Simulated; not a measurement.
# Phonons of LiNb2 in the C11b ordering, part 2 of 3

Question: is the lattice of LiNb2 in the C11b ordering stable, and if so, what are its coupling constant and resistivity?

DFT LDA, scalar-relativistic, plane waves, PAW.

So far. Step 2 (Rough relaxation): The largest force is now 0.022 eV/Å and the largest stress component 0.41 GPa. The relaxed cell has a = 3.321, c = 8.327 Å (conventional setting).

The structure was built from a prototype and need not be the compound's stable phase.

**3. Relaxation**

Lattice constant and positions set the bands and the force constants, so the cell is relaxed first.

Contents of input.yaml:

```yaml
crystal:
  lattice:
    - [3.320985022, 0.0, -1.6445e-06]
    - [0.0, 3.320985022, -1.6445e-06]
    - [1.6604945726, 1.6604945726, 4.1632890809]
  atoms:
    - { symbol: Li, position: [0.0, 0.0, 0.0] }
    - { symbol: Nb, position: [0.6618487947, 0.6618487947, 0.6763024107] }
    - { symbol: Nb, position: [0.3381512053, 0.3381512053, 0.3236975893] }
kpoints:
  mp_grid: { grid: [10, 10, 10] }
hamiltonian:
  xc: lda
scf:
  occupations: { method: gaussian, width: 0.1 }
output:
  forces: true
  stress: true
  eigenvalues: true
  write_density: true
  write_potential: true
  elf: true
  volumetric_format: npy
relax:
  adjacent_minimum: "off"
  f_tol: 0.005
  max_steps: 80
  cell: { stress_tol: 0.05 }
```

Launch:

```console
$ dft run input.yaml --threads 4 --pin off --max-ram 8192MiB --backend cpu --events-out ev --progress --plain --runs-dir out
```

Numbers of over 12 decimals in the logs are rounded to 6 here.

The program printed:

```text
[the first part of the log is left out]
  E_paw        = -5949.699725  (= ΣΔE_a)
  E_vpaw       = -234.763861  (= ΣTr[D̂ρ^β])
  E_aug_tail   = 0.000028  (compensation charges beyond the density's cutoff)
  E_ewald      = -2640.937932
  E_core_change = 0.851389  (= ΣΔE_core)
  E_smearing   = -0.008364  (= −TS)
  E_closure    = 0.000000  (closes the sum)
  Σ components = -9085.629726   (vs F -9085.629726, Δ=0.00e0)
--- Forces (eV/Å), atoms counted from 1 ---
  atom   1  Li    -0.00000000    -0.00000000     0.00000000
  atom   2  Nb     0.00000000     0.00000000     0.00017021
  atom   3  Nb    -0.00000000    -0.00000000    -0.00017021
  max |Σ_I F_I| component: 2.71e-20 eV/Å
--- Stress (GPa, compression-positive) ---
        0.002922      -0.000000      -0.000000
       -0.000000       0.002922      -0.000000
       -0.000000      -0.000000       0.000032
  P = ⅓ Tr σ = 0.0020 GPa (0.020 kbar)
--- Band table (eV; the first three rows and the last of 102) ---
[...]
--- Relaxed structure (6 steps of the walk, 6 accepted, 1 SCFs on fresh bases) ---
[...]
cell:  # Å, volume = 45.8580 Å³
    - [3.322855, -4.073956994334897e-13, -1.6454275415661105e-6]
    - [-4.073956994333399e-13, 3.322855, -1.6454275415658076e-6]
    - [1.661430, 1.661430, 4.153288]
  atoms:
    - { symbol: Li, position: [1.3889079069121155e-19, 1.3889058312713868e-19, -2.77780821373182e-19] }
    - { symbol: Nb, position: [0.659761, 0.659761, 0.680479] }
    - { symbol: Nb, position: [0.340239, 0.340239, 0.319521] }
```

It took 8.5 s on 4 threads of Arm Neoverse V2, shared host; peak memory 0.4 GiB; 31 s of CPU time.

The steps of the relaxation:

| step | energy less that of the first step (eV) | largest force component (eV/Å) | pressure (GPa) | volume (Å³) |
| --- | --- | --- | --- | --- |
| 1 | 0.0000 | 0.1462 | 0.42 | 45.92 |
| 2 | -0.0007 | 0.0472 | -0.92 | 46.21 |
| 3 | -0.0020 | 0.0302 | -0.24 | 46.02 |
| 4 | -0.0023 | 0.0195 | -0.12 | 45.94 |
| 5 | -0.0025 | 0.0019 | 0.06 | 45.83 |
| 6 | -0.0026 | 0.0002 | 0.00 | 45.86 |
| 7 | -0.0025 | 0.0002 | 0.00 | 45.86 |

The log counts 1 steps on a newly chosen plane-wave basis, not all of them marked here; energy and pressure can jump at such steps.

| conventional cell, symmetrised | before | after | change |
| --- | --- | --- | --- |
| a (Å) | 3.321 | 3.323 | +0.1 % |
| b (Å) | 3.321 | 3.323 | +0.1 % |
| c (Å) | 8.327 | 8.307 | -0.2 % |
| volume (Å³/atom) | 15.31 | 15.29 | -0.1 % |

The atoms that moved most (Å, as changes of fractional coordinates times the final cell):

| atom | dx | dy | dz | length |
| --- | --- | --- | --- | --- |
| Nb2 | 0.000 | 0.000 | 0.017 | 0.017 |
| Nb3 | 0.000 | 0.000 | -0.017 | 0.017 |

Final coordinates:

```xyz
3
Lattice="3.3229 0.0000 0.0000 0.0000 3.3229 0.0000 1.6614 1.6614 4.1533" Properties=species:S:1:pos:R:3 pbc="T T T"
Li    0.0000    0.0000    0.0000
Nb    3.3229    3.3229    2.8262
Nb    1.6614    1.6614    1.3271
```

Numbers from this step:

* pressure: 0.001958 GPa
* volume per atom: 15.29 Å³

Valence density in the ac plane of the cell as run, not the conventional one, at fractional y = 0.000, with atoms of Li within 0.2 Å of it. It is the smooth field of the valence electrons, not physical close to the nuclei.

Ten steps, logarithmic in the rise over the least value, from '0' (0.1 e/Å³) to '9' (9.4 e/Å³):
```
99740000000000158
77630000000000015
23310000000000000
00000000000000000
00000000111111000
00000011111111110
11001111122222111
11111111222222211
11111112223333222
22222222223333322
22222222222333322
22233322222233322
22233332222222222
22233333222222222
12223333222111111
11122222221111111
11112222211111001
00111111111100000
00001111110000000
00000000000000000
20000000000000133
75100000000000367
98510000000000479
99730000000000379
```
Columns run along a (3.3 Å), rows up along c (4.8 Å). Atoms in or near the plane, at fractional coordinates: Li at (0.00, 0.00).

Electrostatic potential energy in the ac plane of the cell as run, not the conventional one, at fractional y = 0.000, with atoms of Li within 0.2 Å of it. With pseudopotentials it is smooth inside the atoms' cores, unlike the true potential.

Ten even steps from '_' (-11 eV) to '@' (17 eV):
```
______--##@@@@@@@@@@@@@@@@%%**::__
____..--##%%@@@@@@@@@@@@@@@@%%++::
==----++%%%%@@@@@@@@@@@@@@@@%%%%**
######%%%%@@@@@@@@@@@@@@@@@@@@@@%%
@@@@%%@@@@@@@@@@@@%%%%%%@@@@@@@@@@
@@@@@@@@@@@@@@@@%%%%%%%%%%%%@@@@@@
@@@@@@@@@@@@@@%%%%##########%%%%@@
@@@@@@@@@@@@@@%%%%##******####%%%%
%%%%@@@@@@%%%%%%%%##**++++**####%%
%%%%%%%%%%%%%%%%%%##**++++++**####
##%%##########%%######**++++**####
######******############******####
######**++++**######%%##########%%
%%####**++++++**##%%%%%%%%%%%%%%%%
%%%%####**++++**##%%%%%%%%@@@@@@%%
@@%%%%####******##%%%%@@@@@@@@@@@@
@@@@%%%%##########%%%%@@@@@@@@@@@@
@@@@@@@@%%%%%%%%%%%%@@@@@@@@@@@@@@
@@@@@@@@@@@@%%%%%%@@@@@@@@@@@@%%@@
##%%@@@@@@@@@@@@@@@@@@@@@@%%%%####
==**%%%%@@@@@@@@@@@@@@@@%%%%++----
__::++%%@@@@@@@@@@@@@@@@%%##--..__
____::**%%@@@@@@@@@@@@@@@@##--____
______--##@@@@@@@@@@@@@@@@##--____
```
Columns run along a (3.3 Å; values clipped at the 3rd and 97th percentile), rows up along c (4.8 Å). Atoms in or near the plane, at fractional coordinates: Li at (0.00, 0.00).

ELF in the ac plane of the cell as run, not the conventional one, at fractional y = 0.000, with atoms of Li within 0.2 Å of it. It is the smooth field of the valence electrons, not physical close to the nuclei.

Ten even steps from '0' (0.03) to '9' (0.99):
```
99710134555420039
67400024444431003
01000123333332100
00000123222233210
11112332211122332
33333332211111233
44444432111111223
34444432211111123
33333332211111122
22222222221222112
22222222222222222
22222222222222222
22222222222222222
22112221222222222
32211111122333333
33211111122344444
43221111112344444
33321111122333333
12332211122332111
00123322223210000
00012333333210001
63001344444200047
99300245554310179
99710135555310179
```
Columns run along a (3.3 Å), rows up along c (4.8 Å). Atoms in or near the plane, at fractional coordinates: Li at (0.00, 0.00).

The largest force is now 1.7e-4 eV/Å and the largest stress component 0.0029 GPa.

**4. Relaxing tightly for phonons**

Residual forces and stress shift phonon frequencies, so the cell is relaxed again, with tight thresholds and the mesh and smearing of this input.

Contents of input.yaml:

```yaml
crystal:
  lattice:
    - [3.322855446, 0.0, -1.6454e-06]
    - [0.0, 3.322855446, -1.6454e-06]
    - [1.6614297797, 1.6614297797, 4.1532883713]
  atoms:
    - { symbol: Li, position: [0.0, 0.0, 0.0] }
    - { symbol: Nb, position: [0.6597607114, 0.6597607114, 0.6804785771] }
    - { symbol: Nb, position: [0.3402392886, 0.3402392886, 0.3195214229] }
kpoints:
  mp_grid: { grid: [10, 10, 10] }
hamiltonian:
  xc: lda
scf:
  occupations: { method: methfessel_paxton, width: 0.2 }
output:
  forces: true
  stress: true
  eigenvalues: true
relax:
  adjacent_minimum: "off"
  f_tol: 0.001
  max_steps: 60
  cell: { stress_tol: 0.01 }
```

The program printed:

```text
[the first part of the log is left out]
  E_paw        = -5949.697873  (= ΣΔE_a)
  E_vpaw       = -234.762116  (= ΣTr[D̂ρ^β])
  E_aug_tail   = 0.000028  (compensation charges beyond the density's cutoff)
  E_ewald      = -2640.718920
  E_core_change = 0.851389  (= ΣΔE_core)
  E_smearing   = 0.004211  (= −TS)
  E_closure    = 0.000000  (closes the sum)
  Σ components = -9085.623633   (vs F -9085.623633, Δ=0.00e0)
--- Forces (eV/Å), atoms counted from 1 ---
  atom   1  Li     0.00000000     0.00000000     0.00000000
[...]
P = ⅓ Tr σ = -0.0008 GPa (-0.008 kbar)
--- Band table (eV; the first three rows and the last of 102) ---
[...]
--- Relaxed structure (5 steps of the walk, 4 accepted, 1 SCFs on fresh bases) ---
[...]
cell:  # Å, volume = 45.8628 Å³
    - [3.323072, -4.074257901989514e-13, -1.6455427059567417e-6]
    - [-4.0742579019896534e-13, 3.323072, -1.6455427059567698e-6]
    - [1.661538, 1.661538, 4.153182]
  atoms:
    - { symbol: Li, position: [0, 0, 0] }
    - { symbol: Nb, position: [0.659856, 0.659856, 0.680288] }
    - { symbol: Nb, position: [0.340144, 0.340144, 0.319712] }
```

Elapsed: 6.4 s, on 4 threads; peak memory 0.39 GiB; 23 s of CPU time.

Little changed from the start: no atom moved by 0.005 Å and no cell edge by 0.1 %.

Numbers from this step:

```yaml
pressure: -7.72e-4 GPa
```

The largest force is now 4.5e-5 eV/Å and the largest stress component 8.1e-4 GPa, small enough for phonons.

**5. Phonons: q 2×2×2, k 6×6×6**

Couplings are defined for a stable lattice alone, so phonons come first.

Contents of input.yaml:

```yaml
crystal:
  lattice:
    - [3.3230723021, 0.0, -1.6455e-06]
    - [0.0, 3.3230723021, -1.6455e-06]
    - [1.6615382077, 1.6615382077, 4.1531817239]
  atoms:
    - { symbol: Li, position: [0.0, 0.0, 0.0] }
    - { symbol: Nb, position: [0.6598561032, 0.6598561032, 0.6802877936] }
    - { symbol: Nb, position: [0.3401438968, 0.3401438968, 0.3197122064] }
kpoints:
  mp_grid: { grid: [6, 6, 6] }
hamiltonian:
  xc: lda
scf:
  occupations: { method: methfessel_paxton, width: 0.2 }
output:
  eigenvalues: true
phonons:
  method: dfpt
  qmesh: [2, 2, 2]
  temperatures: { t_max: 1000, t_step: 50 }
  qpath:
    path:
      - [[0.0, 0.0, 0.0], [0.5, 0.5, 0.5], [0.5, 0.5, 0.75], [0.5, 0.0, 0.5], [0.0, 0.0, 0.0], [0.0, 0.0, 0.5], [0.41997469, 0.0, 0.70998734]]
      - [[0.58002531, 0.0, 0.29001266], [0.0, 0.0, 0.0]]
      - [[0.5, 0.5, 0.5], [0.58002531, 0.41997469, 0.5]]
      - [[0.41997469, 0.41997469, 0.91997469], [0.0, 0.0, 0.5]]
    npoints: 10
```

The program printed:

```text
[...]
Crystal: 3 atoms, lattice volume = 45.863 Å³
Basis set: ecut = 420 eV, 897 PW (Γ), exchange–correlation on 64×64×64 points (8 copies of the dense FFT grid, shifted against one another)
Bands: 19, of which v1, the nominal top of the filled ones, is band 15 counted from 1 (14 counted from 0)
Symmetry: 16 space group operations
k-points: 30 of 216
[...]
SCF iter   1: F=—  HF=-9085.632117 eV  |F-HF|=—  |Δ(HF+E_count)|=         —  Δρ=8.21e-3  dr2=9.64e-3  ethr=1.77e-3  ⟨swp⟩=5.2  Hψ=2588  notcnv=0
[...]
SCF iter   9: F=-9085.625194 eV  HF=-9085.625194 eV  |F-HF|=3.64e-12  |Δ(HF+E_count)|=    0.00e0  S|Δr|=    0.00e0  Δρ=2.93e-8  dr2=3.49e-13  ethr=1.00e-12  ⟨swp⟩=4.7  Hψ=2039  notcnv=0
SCF 1 converged in 9 iterations: F = -9085.625194 eV  dr2 = 3.49e-13
[...]
phonons: the bands overlap, so this run is a metal and interpolates without the dipole-dipole term. If the crystal is really an insulator or semiconductor, its LO-TO splitting is missing
NSCF: frozen V_eff on 30 k-points
[...]
DFPT response loops at q = (0, 0, 0) (fractional): preconditioner auto → Kerker (q_TF=auto, 2.528 Å⁻¹) (partly filled bands, converged f_vac=0.000); β = 1.00, the filter's whole step (`scf.mixing.beta` (0.50) is not read by the response loops under this deck's `scf.mixing.preconditioner`; to damp them name `kerker` or `kerker_dos`, under which they read `scf.mixing.beta`, and type it under 1.00, their step now; both keys bind the ground state too); Broyden in place of MSR1
[...]
SCF converged after 9 iterations
Stability not checked: this state was not tested for a lower state beside it, because cold or Methfessel-Paxton smearing, or corrected tetrahedra, fill the levels in a way that the test cannot read (fill_not_monotonic; see scf.lower_state_search)
Free energy (F): -9085.625194 eV
[...]
Internal energy: -9085.627186 eV  (E = F + TS)
E sigma→0 (E₀):  -9085.625692 eV
Entropy (-TS):   0.001992 eV (0.664 meV/atom)
Fermi energy:    14.445450 eV
[...]
--- Band table (eV; the first three rows and the last of 30) ---
  k-point 0: bands = [... 11 lower, 12.2125, 14.7807, 14.9475, 15.2762, 15.3139, 15.3139, 16.0556, 16.0556]
  k-point 1: bands = [... 11 lower, 11.9453, 14.6580, 14.8499, 14.8499, 15.3069, 15.3428, 16.7304, 16.7304]
  k-point 2: bands = [... 11 lower, 11.5291, 13.9270, 14.3883, 14.3883, 15.4900, 15.9954, 17.8090, 17.8090]
  k-point 29: bands = [... 11 lower, 12.3841, 12.5084, 14.3993, 15.1479, 15.6139, 18.2397, 18.5201, 18.5811]
--- Phonons (Γ-DFPT): 4 representative perturbations + reference (Σ response iterations 12) ---
  ASR residual: 7.450e-6 → 0.000e0 eV/Å²; symmetrization residual: 2.304e-4 eV/Å²
  ASR residual per site (eV/Å²): 7.45e-6 5.42e-6 5.42e-6
  Γ frequencies (cm⁻¹): 0.00 0.00 0.00 118.29 158.14 158.14 457.65 482.19 482.19
--- Phonons (arbitrary-q DFPT): 4 irreducible q on the 2×2×2 mesh ---
  q = [0.0000, 0.0000, 0.0000] (star 1, of the zone-centre solve; hermiticity 4.02e-5, symmetrization 2.02e-5): -0.00 -0.00 0.00 118.29 158.14 158.14 457.65 482.19 482.19
  q = [0.0000, 0.0000, -0.5000] (star 1, 4 solved perturbations in 228 linear systems a pass and spin channel, the states on 112 of 216 k-point pairs; hermiticity 2.15e-4, symmetrization 7.38e-5): 102.01 102.01 122.41 122.41 135.45 236.21 459.79 483.29 483.29
  q = [0.0000, -0.5000, 0.0000] (star 4, 6 solved perturbations on 68 of 216 k-point pairs; hermiticity 3.24e-4, symmetrization 1.47e-5): 111.40 116.21 122.72 127.15 172.71 179.11 454.71 471.55 475.54
[...]
sum rule: each row above includes the acoustic sum rule's correction from the zone centre's row sums; it moved no ω² by more than (0.54 cm⁻¹)²
  mesh force constants: q→R imaginary residual 1.30e-17; ASR residual 7.450e-6 → 0.000e0 eV/Å²; symmetrization residual 7.994e-15 eV/Å²
  interpolated dispersion: 94 rows × 9 modes
  density of states and harmonic sums: on the 20×20×16 q-mesh, interpolated from the force constants of a 2×2×2 supercell (no non-analytic term)
  largest difference from the sums on the solved wave vectors: F 7.67e-2 eV, S 1.08e-4 and C_V 3.09e-5 eV/K
  zero-point energy: 0.136223 eV/cell   skipped modes (ω ≤ 0): 30, of them read as no rigid motion or as one in doubt: 27 (1.563e-2 modes/cell left out, lowest -23.46 cm⁻¹)   left out of the sums: 1.79e-3 of the cell's modes: C_V's classical limit lies that fraction below 3 k_B per atom; for a crystal, a wire or a layer, F and S can be off by more, and a phonons.interpolated_qmesh denser along its periods is the remedy for the sampling
```

Elapsed: 24 s, on 4 threads; peak memory 0.52 GiB.

In the SCF lines HF is the Harris–Foulkes energy and dr2 the Hartree energy of the density residual, in eV; the loop may stop once dr2 is under the threshold and the program's other checks hold. Hψ counts applications of the Hamiltonian.

This step gave:

```
zero point energy                                                              : 0.1362 eV/cell
share of imaginary modes in the plain interpolation between solved wavevectors : 0.0023
highest frequency, solved or plainly interpolated                              : 483.3 cm⁻¹
```

Solved on the 2×2×2 mesh alone; all other wavevectors are interpolated. The phonon branches at the labelled points (cm⁻¹):

| point | branch 1 | branch 2 | branch 3 | branch 4 | branch 5 | branch 6 | branch 7 | branch 8 | branch 9 |
| --- | --- | --- | --- | --- | --- | --- | --- | --- | --- |
| Γ | 0 | 0 | 0 | 118 | 158 | 158 | 458 | 482 | 482 |
| halfway | 49 | 100 | 123 | 139 | 143 | 164 | 456 | 471 | 483 |
| X | 62 | 98 | 100 | 161 | 178 | 179 | 458 | 474 | 482 |
| halfway | 63 | 91 | 118 | 162 | 171 | 177 | 458 | 475 | 480 |
| P | 76 | 76 | 148 | 148 | 163 | 176 | 458 | 478 | 478 |
| halfway | 100 | 108 | 134 | 134 | 167 | 175 | 456 | 475 | 477 |
| N | 111 | 116 | 123 | 127 | 173 | 179 | 455 | 472 | 476 |
| halfway | 42 | 75 | 120 | 144 | 144 | 164 | 456 | 477 | 480 |
| Γ | 0 | 0 | 0 | 118 | 158 | 158 | 458 | 482 | 482 |
| halfway | 60 | 60 | 86 | 147 | 147 | 191 | 459 | 483 | 483 |
| M | 102 | 102 | 122 | 122 | 136 | 236 | 460 | 483 | 483 |
| halfway | 102 | 120 | 122 | 134 | 155 | 220 | 457 | 479 | 479 |
| S | 110 | 130 | 136 | 151 | 163 | 173 | 455 | 472 | 475 |
| jump to S0 | 110 | 130 | 136 | 151 | 163 | 173 | 455 | 472 | 475 |
| halfway | 79 | 81 | 108 | 131 | 140 | 165 | 456 | 476 | 480 |
| Γ | 0 | 0 | 0 | 118 | 158 | 158 | 458 | 482 | 482 |
| jump to X | 62 | 98 | 100 | 161 | 178 | 179 | 458 | 474 | 482 |
| halfway | 69 | 98 | 100 | 162 | 177 | 178 | 458 | 474 | 481 |
| R | 85 | 98 | 101 | 165 | 174 | 177 | 458 | 474 | 480 |
| jump to G | 85 | 98 | 101 | 165 | 174 | 177 | 458 | 474 | 480 |
| halfway | 93 | 119 | 140 | 143 | 157 | 207 | 457 | 474 | 480 |
| M | 102 | 102 | 122 | 122 | 136 | 236 | 460 | 483 | 483 |

The phonon branches as a text plot (rows in cm⁻¹; labels by their first letter):

```
    473 |********************************************************
    452 |********************************************************
    432 |
    411 |
    391 |
    370 |
    350 |
    329 |
    308 |
    288 |
    267 |
    247 |
    226 |                              ******                ****
    205 |                                    *              *
    185 |       ********** ***        *       *        ** **
    164 |*****************************      ******************
    144 |  *** **    ****     ****    ** ************      ** ***
    123 |*******    *    *****  *****  ****************   * *****
    103 |    *  ****    *******          ******* ***   **********
     82 |  **       ****      ****    ***          *    *
     61 | **  *******          *  *   *             *  *
     41 |*****                  ***  *              **
     20 |**                        **                **
      0 |                        ***
         Γ        X  P      N      Γ     M    S|S     ΓR|G      M
```

Lowest modes at the softest wavevector of the mesh. Modes at q = (0.500, 0.500, 0.500), with each element's share of the kinetic energy:

| mode | frequency (cm⁻¹) | Li % | Nb % |
| --- | --- | --- | --- |
| 1 | 62.3 | 6 | 94 |
| 2 | 97.5 | 5 | 95 |
| 3 | 99.9 | 0 | 100 |
| 4 | 161.1 | 0 | 100 |
| 5 | 177.9 | 0 | 100 |
| 6 | 179.1 | 0 | 100 |

Displacements in mode 1 (62.3 cm⁻¹), the largest set to 1, in the home cell:
```
Li1  1.00 -1.00  0.00
Nb2  0.76 -0.76  0.00
Nb3 -0.76  0.76  0.00
```

Displacements in mode 5 (177.9 cm⁻¹), the largest set to 1, in the home cell:
```
Li1  0.00  0.00  0.00
Nb2  0.00  0.00 -1.00
Nb3  0.00  0.00 -1.00
```

The modes has structure finer than the step of the table below, so its rows give means over 25 cm⁻¹, whole bins alone (the curve runs from -37.1 to 508 cm⁻¹). Peaks (cm⁻¹: height): Li 456.4: 0.0959, 476.9: 0.141; Nb 103.4: 0.0475, 137.6: 0.0712.

Phonopy on the run's constants, 19x19x13 mesh, Gaussian sigma 3.9 cm⁻¹. Modes against wavenumber; means over each step; values in 1/cm⁻¹/cell:

| wavenumber (cm⁻¹) | Li | Nb |
| --- | --- | --- |
| 0 | 1.8e-5 | 4.6e-4 |
| 25 | 8.2e-5 | 0.00219 |
| 50 | 2.6e-4 | 0.00681 |
| 75 | 7.2e-4 | 0.0190 |
| 100 | 0.00108 | 0.0419 |
| 125 | 7.1e-4 | 0.0508 |
| 150 | 5.2e-4 | 0.0644 |
| 175 | 3.6e-4 | 0.0418 |
| 200 | 2.8e-5 | 0.00602 |
| 225 | 1.5e-5 | 0.00206 |
| 250 | 0 | 4.0e-5 |
| 275 | 0 | 0 |
| 300 | 0 | 0 |
| 325 | 0 | 0 |
| 350 | 0 | 0 |
| 375 | 0 | 0 |
| 400 | 0 | 0 |
| 425 | 3.4e-7 | 0 |
| 450 | 0.0355 | 0.00109 |
| 475 | 0.0790 | 0.00265 |

No LO-TO term; unit eigenvectors of the mass-weighted matrix. The modes at Γ (shares of kinetic energy by element, %):

| mode | frequency (cm⁻¹) | symmetry | Li % | Nb % |
| --- | --- | --- | --- | --- |
| 1 | 0.0 | unnamed | 4 | 96 |
| 2 | 0.0 | unnamed | 4 | 96 |
| 3 | 0.0 | unnamed | 4 | 96 |
| 4 | 118.3 | A1g | 0 | 100 |
| 5 | 158.1 | Eg | 0 | 100 |
| 6 | 158.1 | Eg | 0 | 100 |
| 7 | 457.6 | A2u | 96 | 4 |
| 8 | 482.2 | Eu | 96 | 4 |
| 9 | 482.2 | Eu | 96 | 4 |

Displacements in mode 4 (118.3 cm⁻¹), the largest set to 1:
```
Li1  0.00  0.00  0.00
Nb2  0.00  0.00 -1.00
Nb3  0.00  0.00  1.00
```

Displacements in mode 8 (482.2 cm⁻¹), the largest set to 1:
```
Li1  0.13  1.00  0.00
Nb2  0.00 -0.04  0.00
Nb3  0.00 -0.04  0.00
```

Among the solved wavevectors the lowest mode, translations apart, is 62.3 cm⁻¹, so these are real on this k mesh.

(Continued in part 3 of 3.)

[Logs are printed without paths, hosts, clocks, repeated set-up lines and the standing remarks that a program may print on its own settings, such as how far it seeks lower states.]

[Hosts, paths, dates, database ids (printed as entryN), source tags and the programs' standing remarks are cut or masked in the printed files.]
